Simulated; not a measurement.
# Simulated STM of Fe monolayer on Ru(0001), started ferromagnetic, part 2 of 3

What would an STM show on Fe monolayer on Ru(0001), started ferromagnetic at several biases?

Plane-wave DFT, PBE, built-in PAW (the session's first sound run).

So far, work function, upper face (eV): step 2 (relaxing the slab) 4.52.

In doubt: warnings of the run leave room for a lower electronic state, so energies may not be the lowest and differences between runs may mislead.

## Step 3: Band densities for the images

This step: plane-wave DFT, PBE, built-in PAW; Tersoff-Hamann images.

In the Tersoff-Hamann model the current follows the density of the states between the Fermi level and the bias, at the tip's place. That density is a faint tail, so the mesh is dense, empty bands are added and converged tightly, and narrow windows give the spectrum.

input.yaml reads:

```yaml
crystal:
  lattice:
    - [5.4, 0.0, 0.0]
    - [1.35, 2.3382685902, 0.0]
    - [0.0, 0.0, 25.4305687671]
  atoms:
    - { symbol: Ru, position: [0.0, 0.0, 0.3342434091] }
    - { symbol: Ru, position: [0.5, 0.0, 0.3342434091] }
    - { symbol: Ru, position: [0.33333333, 0.66666667, 0.4183311863] }
    - { symbol: Ru, position: [0.83333333, 0.66666667, 0.4183311863] }
    - { symbol: Ru, position: [-1.5e-09, 1.5e-09, 0.5026799492] }
    - { symbol: Ru, position: [0.4999999985, 1.5e-09, 0.5026799492] }
    - { symbol: Ru, position: [0.3333333329, 0.6666666671, 0.5872619889] }
    - { symbol: Ru, position: [0.8333333329, 0.6666666671, 0.5872619889] }
    - { symbol: Fe, position: [-5.3e-09, 5.3e-09, 0.6684748031], spin: 3.0 }
    - { symbol: Fe, position: [0.4999999947, 5.3e-09, 0.6684748031], spin: 3.0 }
magnetization:
  spin_polarized: true
kpoints:
  mp_grid: { grid: [12, 24, 1] }
hamiltonian:
  xc: pbe
scf:
  occupations: { method: fermi_dirac, width: 0.05 }
  convergence: { dr2_threshold: 1.0e-09 }
  n_extra_bands: 22
efield:
  axis: 3
  dipole_correction: true
  ramp_position: 0.97
  ramp_width: 0.06
output:
  band_densities:
    - { e_range: [-0.05, 0] }
    - { e_range: [-0.4, 0] }
    - { e_range: [-1.2, 0] }
    - { e_range: [0, 0.05] }
    - { e_range: [0, 0.4] }
    - { e_range: [0, 1.2] }
    - { e_range: [-2.0, -1.8] }
    - { e_range: [-1.8, -1.6] }
    - { e_range: [-1.6, -1.4] }
    - { e_range: [-1.4, -1.2] }
    - { e_range: [-1.2, -1.0] }
    - { e_range: [-1.0, -0.8] }
    - { e_range: [-0.8, -0.6] }
    - { e_range: [-0.6, -0.4] }
    - { e_range: [-0.4, -0.2] }
    - { e_range: [-0.2, 0.0] }
    - { e_range: [0.0, 0.2] }
    - { e_range: [0.2, 0.4] }
    - { e_range: [0.4, 0.6] }
    - { e_range: [0.6, 0.8] }
    - { e_range: [0.8, 1.0] }
    - { e_range: [1.0, 1.2] }
    - { e_range: [1.2, 1.4] }
    - { e_range: [1.4, 1.6] }
    - { e_range: [1.6, 1.8] }
    - { e_range: [1.8, 2.0] }
  band_residual_tolerance: 0.0001
  dos: { projected: true, e_range: [-5, 4] }
  write_potential: true
  write_density: true
  volumetric_format: npy
```

Launch:

```bash
> dft run input.yaml --threads 4 --pin off --max-ram 6144MiB --backend cpu --events-out ev --progress --plain --runs-dir out
```

Numbers of over 12 decimals in the logs are rounded to 6 here.

The program printed:

```text
[...]
Crystal: 10 atoms, lattice volume = 321.103 Å³
Basis set: ecut = 420 eV, 6283 PW (Γ)
Bands: 102, of which v1, the nominal top of the filled ones, is band 80 counted from 1 (79 counted from 0)
Symmetry: 4 space group operations
k-points: 85 of 288 (time reversal used)
[...]
Starting moments: Σ|m| = 6 μB on 2 of 10 sites
[...]
SCF iter   1: F=—  HF=-55990.463464 eV  |F-HF|=—  |Δ(HF+E_count)|=         —  Δρ=4.11e-2 (↑3.89e-2 ↓4.11e-2)  dr2=6.70e1  dr2_m=3.01e-1  M=4.721 μB ∫|m|=5.332 μB  β_m=1.00  ethr=3.10e-3  p=0.000 e·Å  D=2.17e-6 V/Å  ΔV_dip=-0.00 eV  dr2_dipole=2.50e1  V_vac-E_F(+/−)=6.15/6.15 eV  ⟨swp⟩=7.9  Hψ=74743  notcnv=0  defer=161
[...]
SCF iter  17: F=-55986.025248 eV  HF=-55986.025248 eV  |F-HF|=4.00e-10  |Δ(HF+E_count)|=  1.60e-10  Δρ=2.06e-7 (↑1.30e-7 ↓2.06e-7)  dr2=3.77e-10  dr2_m=4.80e-11  M=4.906 μB ∫|m|=6.072 μB  ethr=1.00e-12  p=0.040 e·Å  D=2.27e-2 V/Å  ΔV_dip=-0.58 eV  dr2_dipole=4.41e-11  V_vac-E_F(+/−)=4.48/5.06 eV  ⟨swp⟩=13.9  Hψ=75290  notcnv=0
SCF 1 converged in 17 iterations: F = -55986.025248 eV  dr2 = 3.77e-10
[...]
solved again in the potential of the output density, not every published eigenvalue holds within its bar: in spin ↑, 786 eigenvalues moved, the lowest at band 0; the one that moved furthest (k=68, band 1), published at -81.725 eV, moved by -0.00017 eV, against a bar of 0.00012 eV; in spin ↓, 877 eigenvalues moved, the lowest at band 0; the one that moved furthest (k=68, band 1), published at -78.729 eV, moved by -0.0 [...]
[...]
NSCF: frozen V_eff on 67 k-points
efield: sawtooth ramp at fractional position 0.9700 (kept from the solve that this one continues, or follows in the run), width 0.0600; the density the first Hamiltonian is built on has a dipole p = 0.040 e·Å; the dipole correction subtracts the counter field D = 2.27e-2 V/Å, which shifts the + side's vacuum level by -0.58 eV against the − side's; the planar-averaged density in the ramp window peaks in size at 1.6e-5 e/Å³
SCF converged after 17 iterations
Magnetization: 4.9063 μB (82.4532 up, 77.5468 down)
Absolute magnetization: 6.0725 μB (∫|ρ↑−ρ↓|, with the PAW one-centre terms)
[...]
Per-site moments (μB) at R_I (Å): [(-0.00962705, 1.091587), (-0.00962705, 1.091587), (0.032602, 1.091587), (0.032602, 1.091587), (-0.076553, 1.093801), (-0.076553, 1.093801), (-0.116990, 1.067364), (-0.116990, 1.067364), (2.618835, 1.067364), (2.618835, 1.067364)]
Free energy (F): -55986.025248 eV
[...]
Internal energy: -55985.930512 eV  (E = F + TS)
E sigma→0 (E₀):  -55985.977880 eV
Entropy (-TS):   -0.094736 eV (-9.474 meV/atom)
Fermi energy:    6.542586 eV
Dipole field:    D = 0.022710 V/Å  (p = 0.040300 e·Å, saw-weighted, corrected)
Work function:   Φ+ = 4.4845 eV   Φ− = 5.0620 eV
[...]
--- Band table (eV; the first three rows and the last of 170) ---
  k-point 0 ↑: bands = [... 76 lower, 5.5205, 5.8362, 5.8362, 5.8749, 6.6327, 6.7334, 6.7643, 6.7845, ... 18 higher]
  k-point 1 ↑: bands = [... 76 lower, 5.4509, 5.7936, 5.8204, 5.8629, 6.5136, 6.5708, 6.7526, 6.7708, ... 18 higher]
  k-point 2 ↑: bands = [... 76 lower, 5.4652, 5.6603, 5.7420, 5.7867, 6.2864, 6.3329, 6.4765, 6.6385, ... 18 higher]
  k-point 84 ↓: bands = [... 76 lower, 6.6394, 6.6394, 6.8346, 6.8346, 7.4943, 7.4943, 7.8040, 7.8040, ... 18 higher]
--- Band densities, each state counted as filled ---
  window                                       electrons  max residual (eV)  cut levels
  e_range: [-0.05, 0]                0.125000 + 0.395833             3.5e-6           0
  e_range: [-0.4, 0]                 1.750000 + 3.472222             3.5e-6           0
  e_range: [-1.2, 0]                 7.079861 + 8.725694             3.5e-6           0
  e_range: [0, 0.05]                 0.270833 + 0.291667             6.2e-6           0
  e_range: [0, 0.4]                  2.218750 + 2.704861             1.4e-5           0
  e_range: [0, 1.2]                  6.947917 + 7.951389             4.6e-5           0
  e_range: [-2, -1.8]                2.256944 + 1.736111             2.8e-6           0
  e_range: [-1.8, -1.6]              1.802083 + 1.645833             2.8e-6           0
  e_range: [-1.6, -1.4]              1.468750 + 1.156250             2.6e-6           0
  e_range: [-1.4, -1.2]              1.642361 + 0.861111             2.8e-6           0
  e_range: [-1.2, -1]                1.506944 + 1.281250             2.6e-6           0
  e_range: [-1, -0.8]                1.131944 + 1.263889             2.6e-6           0
  e_range: [-0.8, -0.6]              1.204861 + 1.187500             2.7e-6           0
  e_range: [-0.6, -0.4]              1.486111 + 1.520833             2.9e-6           0
  e_range: [-0.4, -0.2]              0.791667 + 1.680556             2.5e-6           0
  e_range: [-0.2, 0]                 0.958333 + 1.791667             3.5e-6           0
  e_range: [0, 0.2]                  1.263889 + 1.000000             1.3e-5           0
  e_range: [0.2, 0.4]                0.954861 + 1.704861             1.4e-5           0
  e_range: [0.4, 0.6]                0.927083 + 1.208333             3.4e-5           0
  e_range: [0.6, 0.8]                0.972222 + 1.204861             4.6e-5           0
  e_range: [0.8, 1]                  1.579861 + 1.267361             3.4e-5           0
  e_range: [1, 1.2]                  1.250000 + 1.565972             4.1e-5           0
  e_range: [1.2, 1.4]                1.781250 + 2.100694             2.7e-5           0
  e_range: [1.4, 1.6]                1.072917 + 2.093750             3.2e-5           0
  e_range: [1.6, 1.8]                1.072917 + 2.125000             3.4e-5           0
  e_range: [1.8, 2]                  0.302083 + 1.197917             2.5e-5           0
```

The job ended after 8.6 min (4 threads of Arm Neoverse V1, shared host; peak memory 5.1 GiB; 34 min of CPU time).

In the SCF lines HF is the Harris–Foulkes energy and dr2 the Hartree energy of the density residual, in eV; the loop may stop once dr2 is under the threshold and the program's other checks hold. Hψ counts applications of the Hamiltonian.

This step gave:

```
energy at zero smearing        : -55985.9779 eV
total moment                   : 4.906 μB
work function, upper face      : 4.484 eV
work function, lower face      : 5.062 eV
dipole along the normal        : 0.04030 e·Å
decay constant at -0.05 V      : 1.048 Å⁻¹
decay constant at -0.4 V       : 1.110 Å⁻¹
decay constant at -1.2 V       : 1.181 Å⁻¹
decay constant at +0.05 V      : 1.148 Å⁻¹
decay constant at +0.4 V       : 1.054 Å⁻¹
decay constant at +1.2 V       : 1.042 Å⁻¹
step between the vacuum levels : -0.5775 eV
```

Tip height over the top atom over a1 and a2. Constant current at the density 3.557e-05 e/Å^3, sample bias +0.05 V, tip polarisation 0.4 along the up spin.

Ten even steps from '_' (2.473 Å) to '@' (2.520 Å):
```
****************************************
******############********############**
******##%%%%%%%%##********##%%%%%%%%##**
**++**##%%%%@@%%%%##**++**##%%%%@@%%%%##
**++++**%%@@@@@@%%##**++++**%%@@@@@@%%##
++====++##%%@@@@%%##++====++##%%@@@@%%##
++======**%%@@@@@@##++======**%%@@@@@@##
++------++##@@@@@@##++------++##@@@@@@##
++--::::==**%%@@@@##++--::::==**%%@@@@##
++--....--++##%%%%##++--....--++##%%%%##
++--..__::==**%%%%##++--..__::==**%%%%##
++--..__..--++##%%##++--..__..--++##%%##
++--..____::==**####++--..____::==**####
++--..____..--++####++--..____..--++####
**==::____..--++******==::____..--++****
**==--......--==******==--......--==****
**++==::::::--==++****++==::::::--==++**
**++==--------==++****++==--------==++**
****++========++++******++========++++**
******++++++++++**********++++++++++****
```
Columns: a1 from 0 to 0.95; rows upwards: a2 from 0 to 0.95.

Tip height over the top atom over a1 and a2. Constant current at the density 2.949e-05 e/Å^3, sample bias -0.4 V.

Ten even steps from '0' (3.990 Å) to '9' (4.009 Å):
```
00246765310024676531
00246776420024677642
11246787531124678753
21246888642124688864
32246898753224689875
43346899864334689986
54446799875444679987
65456789976545678997
65556788876555678887
66556678876655667887
66666667776666666777
66666666666666666666
55666555555566655555
45566554444556655444
34566543333456654333
23456543222345654322
12456543211245654321
01356653100135665310
01246653200124665320
00246664200024666420
```
Columns: a1 from 0 to 0.95; rows upwards: a2 from 0 to 0.95.

Tip height over the top atom over a1 and a2. Constant current at the density 1.868e-03 e/Å^3, sample bias -1.2 V.

Ten even steps from '_' (2.465 Å) to '@' (2.515 Å):
```
____::++##%%%%**==..____::++##%%%%**==..
....::++##@@@@##++::....::++##@@@@##++::
::..::++##@@@@%%**--::..::++##@@@@%%**--
--::--++##@@@@@@##++--::--++##@@@@@@##++
==--==++##@@@@@@%%**==--==++##@@@@@@%%**
**++++**##@@@@@@@@##**++++**##@@@@@@@@##
##******##@@@@@@@@%%##******##@@@@@@@@%%
%%######%%@@@@@@@@@@%%######%%@@@@@@@@@@
%%%%%%%%%%%%@@@@@@@@%%%%%%%%%%%%@@@@@@@@
%%%%%%%%%%%%@@@@@@@@%%%%%%%%%%%%@@@@@@@@
%%@@@@@@@@%%%%%%%%%%%%@@@@@@@@%%%%%%%%%%
%%%%@@@@@@%%%%######%%%%@@@@@@%%%%######
##%%@@@@@@%%##******##%%@@@@@@%%##******
**##%%@@@@%%##**++++**##%%@@@@%%##**++++
==**%%@@@@%%##++==--==**%%@@@@%%##++==--
--++##%%@@%%##++--::--++##%%@@%%##++--::
::--**%%@@%%##++::..::--**%%@@%%##++::..
..::++##%%%%##++::....::++##%%%%##++::..
__..==**%%%%##++::____..==**%%%%##++::__
__..--**%%%%%%**--..__..--**%%%%%%**--..
```
Columns: a1 from 0 to 0.95; rows upwards: a2 from 0 to 0.95.

Tip height over the top atom over a1 and a2. Constant current at the density 1.899e-03 e/Å^3, sample bias -1.2 V, tip polarisation 0.4 along the up spin.

Ten even steps from '0' (2.494 Å) to '9' (2.508 Å):
```
99742224689974222468
99752112579975211257
88752102468875210246
77752101257775210125
67642100246764210024
46642100124664210012
34542100023454210002
24442100012444210001
23432200012343220001
22332211112233221111
22332222222233222222
22222222222222222222
33322334443332233444
44322344554432234455
64432345666443234566
76432346777643234677
87532346788753234678
97642246799764224679
98642235799864223579
99742224799974222479
```
Columns: a1 from 0 to 0.95; rows upwards: a2 from 0 to 0.95.

Density over a1 and a2. Constant height 4 Å over the top atom, sample bias -0.4 V, tip polarisation 0.4 along the up spin.

Values in units of 1e-5 e/Å³, 12 rows by 16 columns, each cell a mean:
```
3.5 3.5 3.5 3.5 3.5 3.5 3.5 3.5 3.5 3.5 3.5 3.5 3.5 3.5 3.5 3.5
3.5 3.5 3.5 3.5 3.6 3.6 3.5 3.5 3.5 3.5 3.5 3.5 3.6 3.6 3.5 3.5
3.5 3.5 3.5 3.5 3.6 3.6 3.6 3.5 3.5 3.5 3.5 3.5 3.6 3.6 3.6 3.5
3.5 3.5 3.5 3.5 3.6 3.6 3.6 3.5 3.5 3.5 3.5 3.5 3.6 3.6 3.6 3.5
3.5 3.5 3.5 3.5 3.6 3.6 3.6 3.6 3.5 3.5 3.5 3.5 3.6 3.6 3.6 3.6
3.5 3.5 3.5 3.5 3.5 3.6 3.6 3.6 3.5 3.5 3.5 3.5 3.5 3.6 3.6 3.6
3.5 3.5 3.5 3.5 3.5 3.5 3.5 3.5 3.5 3.5 3.5 3.5 3.5 3.5 3.5 3.5
3.5 3.5 3.5 3.5 3.5 3.5 3.5 3.5 3.5 3.5 3.5 3.5 3.5 3.5 3.5 3.5
3.5 3.5 3.5 3.5 3.5 3.5 3.5 3.5 3.5 3.5 3.5 3.5 3.5 3.5 3.5 3.5
3.5 3.5 3.5 3.5 3.5 3.5 3.5 3.5 3.5 3.5 3.5 3.5 3.5 3.5 3.5 3.5
3.5 3.5 3.5 3.5 3.5 3.5 3.5 3.5 3.5 3.5 3.5 3.5 3.5 3.5 3.5 3.5
3.5 3.5 3.5 3.5 3.5 3.5 3.5 3.5 3.5 3.5 3.5 3.5 3.5 3.5 3.5 3.5
```
Columns: a1 from 0 to 0.95; rows upwards: a2 from 0 to 0.95.

The local density of states 4 A over the top atom by energy, zero at the Fermi level; values in e/(Å³ eV):

```csv
energy (eV),mean over the cell,over the first top atom,over the second top atom,over Fe (atom 9),over Ru (atom 7)
-1.90,7.1e-6,7.1e-6,7.1e-6,7.1e-6,7.2e-6
-1.70,1.2e-5,1.2e-5,1.2e-5,1.2e-5,1.2e-5
-1.50,1.7e-5,1.7e-5,1.7e-5,1.7e-5,1.7e-5
-1.30,1.5e-5,1.5e-5,1.5e-5,1.5e-5,1.5e-5
-1.10,1.9e-5,1.9e-5,1.9e-5,1.9e-5,1.9e-5
-0.90,3.1e-5,3.1e-5,3.1e-5,3.1e-5,3.1e-5
-0.70,3.7e-5,3.6e-5,3.6e-5,3.6e-5,3.7e-5
-0.50,4.5e-5,4.4e-5,4.4e-5,4.4e-5,4.5e-5
-0.30,1.6e-5,1.5e-5,1.5e-5,1.5e-5,1.7e-5
-0.10,1.3e-4,1.3e-4,1.3e-4,1.3e-4,1.3e-4
-0.03,2.0e-4,2.0e-4,2.0e-4,2.0e-4,2.0e-4
0.03,2.8e-5,2.8e-5,2.8e-5,2.8e-5,2.9e-5
0.10,2.5e-4,2.5e-4,2.5e-4,2.5e-4,2.5e-4
0.30,1.0e-4,1.0e-4,1.0e-4,1.0e-4,1.0e-4
0.50,1.2e-4,1.2e-4,1.2e-4,1.2e-4,1.2e-4
0.70,7.6e-5,7.7e-5,7.7e-5,7.7e-5,7.6e-5
0.90,1.2e-4,1.2e-4,1.2e-4,1.2e-4,1.2e-4
1.10,1.1e-4,1.1e-4,1.1e-4,1.1e-4,1.1e-4
1.30,8.0e-5,8.3e-5,8.3e-5,8.3e-5,7.8e-5
1.50,1.1e-4,1.1e-4,1.1e-4,1.1e-4,1.1e-4
1.70,1.3e-4,1.4e-4,1.4e-4,1.4e-4,1.3e-4
1.90,2.2e-4,2.2e-4,2.2e-4,2.2e-4,2.2e-4
```

Spin polarisation of the vacuum states at 4 A against energy, zero at the Fermi level:

```
energy (eV)  mean over the cell  over the first top atom  over the second top atom  over Fe (atom 9)  over Ru (atom 7)
      -1.90               0.202                    0.227                     0.227             0.227             0.207
      -1.70               0.592                    0.600                     0.600             0.600             0.593
      -1.50               0.533                    0.542                     0.542             0.542             0.527
      -1.30               0.559                    0.568                     0.568             0.568             0.552
      -1.10              0.0298                   0.0573                    0.0573            0.0573            0.0150
      -0.90              -0.100                  -0.0448                   -0.0448           -0.0448            -0.122
      -0.70               0.278                    0.332                     0.332             0.332             0.262
      -0.50             -0.0446                  0.00466                   0.00466           0.00466           -0.0645
      -0.30              -0.246                   -0.189                    -0.189            -0.189            -0.275
      -0.10               0.592                    0.634                     0.634             0.634             0.558
      -0.03               0.758                    0.778                     0.778             0.778             0.747
       0.03              -0.735                   -0.729                    -0.729            -0.729            -0.740
       0.10              -0.716                   -0.712                    -0.712            -0.712            -0.719
       0.30              -0.408                   -0.398                    -0.398            -0.398            -0.416
       0.50             -0.0579                  -0.0528                   -0.0528           -0.0528           -0.0617
       0.70             -0.0975                  -0.0985                   -0.0985           -0.0985           -0.0963
       0.90              0.0820                   0.0767                    0.0767            0.0767            0.0884
       1.10               0.205                    0.192                     0.192             0.192             0.216
       1.30               0.145                    0.121                     0.121             0.121             0.167
       1.50               0.203                    0.169                     0.169             0.169             0.217
       1.70               0.257                    0.233                     0.233             0.233             0.265
       1.90             -0.0940                  -0.0964                   -0.0964           -0.0964           -0.0929
```

States from 0 to 0.05 eV. The planar mean of the window's density by height over the top atom:

| height over the top atom (Å) | planar mean of the window's density (e/Å³) |
| --- | --- |
| 1.50 | 3.9e-4 |
| 1.75 | 2.3e-4 |
| 2.00 | 1.3e-4 |
| 2.25 | 7.6e-5 |
| 2.50 | 4.3e-5 |
| 2.75 | 2.5e-5 |
| 3.00 | 1.4e-5 |
| 3.25 | 7.9e-6 |
| 3.50 | 4.5e-6 |
| 3.75 | 2.5e-6 |
| 4.00 | 1.4e-6 |
| 4.25 | 8.0e-7 |
| 4.50 | 4.5e-7 |
| 4.75 | 2.5e-7 |
| 5.00 | 1.4e-7 |
| 5.25 | 8.0e-8 |
| 5.50 | 4.5e-8 |
| 5.75 | 2.5e-8 |
| 6.00 | 1.4e-8 |
| 6.25 | 8.2e-9 |
| 6.50 | 4.7e-9 |
| 6.75 | 2.7e-9 |

Projected DOS per atom over height of the atomic layer and energy from the Fermi level. Layers: Ru2 Ru2 Ru2 Ru2 Fe2 from below.

Ten even steps from '0' (0.14 states/eV) to '9' (2.70 states/eV), each cell a mean:
```
00000
00000
00000
00000
00011
23457
47656
54444
54323
43235
52248
42247
53334
64445
95559
55659
55555
22333
54544
33340
35361
45361
```
Columns: height of the atomic layer (Å) from 8.5 to 17.0; rows upwards: energy from the Fermi level (eV) from -4.97 to 3.92.

Site moment by atom:

```
atom  site moment (μB)
 Ru1             -0.01
 Ru2             -0.01
 Ru3              0.03
 Ru4              0.03
 Ru5             -0.08
 Ru6             -0.08
 Ru7             -0.12
 Ru8             -0.12
 Fe9              2.62
Fe10              2.62
```

Spin density in the ca plane at fractional y = 0.000, with atoms of Ru and Fe within 0.2 Å of it.

Ten even steps from '0' (0.0 e/Å³) to '9' (5.2 e/Å³), each cell a mean:
```
00000000000000000000000146200000000000000000
00000000000000000000000001000000000000000000
00000000000000000000000000000000000000000000
00000000000000000000000000000000000000000000
00000000000000000000000000000000000000000000
00000000000000000000000023100000000000000000
00000000000000000000000169400000000000000000
00000000000000000000000146200000000000000000
00000000000000000000000001000000000000000000
00000000000000000000000000000000000000000000
00000000000000000000000000000000000000000000
00000000000000000000000000000000000000000000
00000000000000000000000012100000000000000000
00000000000000000000000169400000000000000000
```
Columns run along c (16.0 Å, from fractional 0.31 to 0.94 of the cell), rows up along a (5.4 Å). Atoms in or near the plane, at fractional coordinates: Ru at (0.33, 0.00), Ru at (0.33, 0.50), Ru at (0.50, 0.00), Ru at (0.50, 0.50), Fe at (0.67, 0.00), Fe at (0.67, 0.50).

Band density in the ca plane at fractional y = 0.000, with atoms of Ru and Fe within 0.2 Å of it.

Values in units of 1e-2 Å⁻³, 8 rows by 16 columns, each cell a mean:
```
1.3 0.4 0.1 0.1 0.6 0.5 0.1 0.1 1.0 3.8 0.2 0.0 0.0 0.0 0.0 0.0
0.3 0.1 0.2 0.2 0.1 0.1 0.2 0.2 0.2 0.5 0.2 0.0 0.0 0.0 0.0 0.0
0.5 0.1 0.2 0.2 0.2 0.2 0.1 0.2 0.3 0.8 0.2 0.0 0.0 0.0 0.0 0.0
1.5 0.6 0.0 0.0 0.7 0.6 0.1 0.1 1.3 5.7 0.2 0.0 0.0 0.0 0.0 0.0
1.3 0.4 0.1 0.1 0.6 0.5 0.1 0.1 1.0 3.9 0.2 0.0 0.0 0.0 0.0 0.0
0.3 0.1 0.3 0.2 0.1 0.1 0.2 0.2 0.2 0.5 0.2 0.0 0.0 0.0 0.0 0.0
0.5 0.1 0.2 0.2 0.2 0.2 0.1 0.2 0.3 0.8 0.2 0.0 0.0 0.0 0.0 0.0
1.5 0.6 0.0 0.1 0.7 0.6 0.1 0.1 1.2 5.7 0.2 0.0 0.0 0.0 0.0 0.0
```
Columns run along c (16.0 Å, from fractional 0.31 to 0.94 of the cell), rows up along a (5.4 Å). Atoms in or near the plane, at fractional coordinates: Ru at (0.33, 0.00), Ru at (0.33, 0.50), Ru at (0.50, 0.00), Ru at (0.50, 0.50), Fe at (0.67, 0.00), Fe at (0.67, 0.50).

(Part 2 of 3 ends here.)

[Logs are printed without paths, hosts, clocks, repeated set-up lines and the standing remarks that a program may print on its own settings, such as how far it seeks lower states.]

[Hosts, paths, dates, database ids (printed as entryN), source tags and the programs' standing remarks are cut or masked in the printed files.]
